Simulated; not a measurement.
Computed results, one entry a study.

```
! title: Stack of 1T-CaBr2 under antimonene, upper layer turned by 180° in a perpendicular field
! method: plane-wave DFT, PBE-D3(BJ), built-in PAW (and 1 further level or step)
! program: unnamed code
! settings of one run: cutoff 420 eV, 12×12×1 k-mesh, smearing width 0.02585 eV, 2 layers, stack of 1T-CaBr2 under antimonene, upper layer turned by 180°, PAW set soft 2
! cost: 4 runs, 7.2 min in all on 2 threads of AMD EPYC (Zen 3), shared host (the runs of this entry)
! notes: The program’s warnings: xc potential rough in thin density. Semilocal functionals give gaps that are too small, and excitons are not included. Spin-orbit coupling is left out, which matters for the bands of elements this heavy.
! gap without field: 1.40 eV
! ionisation energy, upper face: 4.92 eV
! electron affinity, upper face: 3.52 eV
! step between the vacuum levels: 0.202 eV
! equivalent conductor thickness, atoms held: 8.79 Å
CELL_PARAMETERS angstrom
4.13565 0.00000 0.00000
-2.06782 3.58158 0.00000
0.00000 0.00000 26.06448
ATOMIC_POSITIONS crystal
Br 0.66667 0.33333 0.34530
Ca 0.00000 0.00000 0.40729
Br 0.33333 0.66667 0.46907
Sb 0.66667 0.33333 0.59249
Sb 0.00000 0.00000 0.65470
```

```
! title: Stack of In2S2 under alpha-Al2Se3 ferroelectric layer, shifted by a third of the diagonal in a perpendicular field
! method: plane-wave DFT, PBE-D3(BJ), built-in PAW (and 1 further level or step)
! program: unnamed code
! settings of one run: cutoff 420 eV, 12×12×1 k-mesh, smearing width 0.02585 eV, 2 layers, PAW set soft 2
! cost: 4 runs, 11 min in all on 4 threads of AMD EPYC (Zen 3), shared host (the runs of this entry)
! notes: The program’s warnings: xc potential rough in thin density. Semilocal functionals give gaps that are too small, and excitons are not included. Spin-orbit coupling is left out, which matters for the bands of elements this heavy.
! gap without field: 0.508 eV
! ionisation energy, upper face: 6.53 eV
! electron affinity, upper face: 6.02 eV
! step between the vacuum levels: 1.68 eV
! equivalent conductor thickness, atoms held: 15.0 Å
CELL_PARAMETERS angstrom
3.79102 0.00000 0.00000
-1.89551 3.28312 0.00000
0.00000 0.00000 33.19632
ATOMIC_POSITIONS crystal
S 0.33333 0.66667 0.27111
In 0.00000 0.00000 0.30853
In 0.00000 0.00000 0.39266
S 0.33333 0.66667 0.43005
Se 0.33333 0.66667 0.54200
Al 0.66667 0.33333 0.57564
Se 0.66667 0.33333 0.64535
Al 0.00000 0.00000 0.69231
Se 0.33333 0.66667 0.72889
```

```
! title: Stack of 1T-CdCl2 under alpha-Al2Se3 ferroelectric layer, shifted by two thirds of the diagonal in a perpendicular field
! method: plane-wave DFT, PBE-D3(BJ), built-in PAW (and 1 further level or step)
! program: unnamed code
! settings of one run: cutoff 420 eV, 12×12×1 k-mesh, smearing width 0.02585 eV, 2 layers, PAW set soft 2
! cost: 4 runs, 9.2 min in all on 4 threads of AMD EPYC (Zen 3), shared host (the runs of this entry)
! notes: The program’s warnings: xc potential rough in thin density. Semilocal functionals give gaps that are too small, and excitons are not included. Spin-orbit coupling is left out, which matters for the bands of elements this heavy.
! gap without field: 0.818 eV
! ionisation energy, upper face: 6.48 eV
! electron affinity, upper face: 5.66 eV
! step between the vacuum levels: 1.78 eV
! equivalent conductor thickness, atoms held: 12.1 Å
CELL_PARAMETERS angstrom
3.76821 0.00000 0.00000
-1.88411 3.26337 0.00000
0.00000 0.00000 30.33726
ATOMIC_POSITIONS crystal
Cl 0.66667 0.33333 0.29666
Cd 0.00000 0.00000 0.34600
Cl 0.33333 0.66667 0.39510
Se 0.66667 0.33333 0.49814
Al 0.00000 0.00000 0.53526
Se 0.00000 0.00000 0.61148
Al 0.33333 0.66667 0.66305
Se 0.66667 0.33333 0.70334
```

[Logs are printed without paths, hosts, clocks, repeated set-up lines and the standing remarks that a program may print on its own settings, such as how far it seeks lower states.]

[Hosts, paths, dates, database ids (printed as entryN), source tags and the programs' standing remarks are cut or masked in the printed files.]

[Maps of the electrostatic potential energy from the program leave out the sawtooth potential of an applied field or a dipole correction, so their vacuum need not be flat; planar profiles and work functions include it.]
